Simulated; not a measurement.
Entries from a set of simulations; values are calculated unless marked as measured.

## Lattice dynamics of BaScGe (built on the sites of a database entry of BaAlGe)

Symmetry: P-6m2, No. 187, hexagonal system. Conventional cell: a = 4.661 Å, b = 4.661 Å, c = 4.817 Å, α = 90.00°, β = 90.00°, γ = 120.00°. Nearest to Ba lie 6 Sc at 3.61 Å and 6 Ge at 3.61 Å. Sc has 3 Ge at 2.69 Å and 6 Ba at 3.61 Å nearest. Ge has 3 Sc at 2.69 Å and 6 Ba at 3.61 Å nearest. Farther neighbours are not listed.

```xyz
3
Lattice="4.6605 0.0000 0.0000 -2.3303 4.0361 0.0000 0.0000 0.0000 4.8170" Properties=species:S:1:pos:R:3 pbc="T T T"
Ba    0.0000    0.0000    0.0000
Sc    2.3303    1.3454    2.4085
Ge    0.0000    2.6908    2.4085
```

```
method                                                  : DFT PBEsol, scalar-relativistic, plane waves, PAW
program                                                 : unnamed code
settings of one run                                     : cutoff 420 eV, 12×12×10 k-mesh, 3×3×2 q-mesh, Methfessel-Paxton occupations, smearing width 0.2 eV
cost                                                    : 5 runs, 4.4 min in all on 8 threads of AMD EPYC 9B45 (Zen 5), shared host (the runs of this entry)
notes                                                   : The structure was built from a prototype and need not be the compound’s stable phase. The program’s warnings: eigensolver not converged and vibrations at or below zero. With no gap, or one that is small against the smearing, the frequencies hang on the k mesh and the smearing, most of all near Kohn anomalies. The phonon runs are without spin polarisation, although the cell has an odd electron count. Spin-orbit coupling is left out, which can matter for the heavy elements here. A phonon run warned that its eigensolver left some bands unconverged in a pass. The starting cell was built on a prototype and not taken from a measurement, so the phase need not exist. These are harmonic frequencies at zero temperature: anharmonic shifts, linewidths and thermal expansion are left out.
space group after relaxation (within 0.01 Å)            : P-6m2
volume per atom                                         : 30.2 Å³
electronic character                                    : no gap on this mesh
highest optical mode at the zone centre (no LO-TO term) : 241 cm⁻¹
lowest optical zone-centre mode                         : 75.2 cm⁻¹
lowest mode on the q mesh (acoustic modes at Γ apart)   : -65.2 cm⁻¹
highest frequency on the path or at a solved wavevector : 248 cm⁻¹
imaginary modes on the 3×3×2 q mesh                     : yes
```

Modes are clearly imaginary (beyond 10i cm⁻¹) at 3 of the 6 irreducible wavevectors, most at q = (0, 0.333, -0.5) (65.2i cm⁻¹), so this structure is not a minimum of the energy. The optical modes at Γ span 75 to 241 cm⁻¹.

[Logs are printed without paths, hosts, clocks, repeated set-up lines and the standing remarks that a program may print on its own settings, such as how far it seeks lower states.]

[Hosts, paths, dates, database ids (printed as entryN), source tags and the programs' standing remarks are cut or masked in the printed files.]
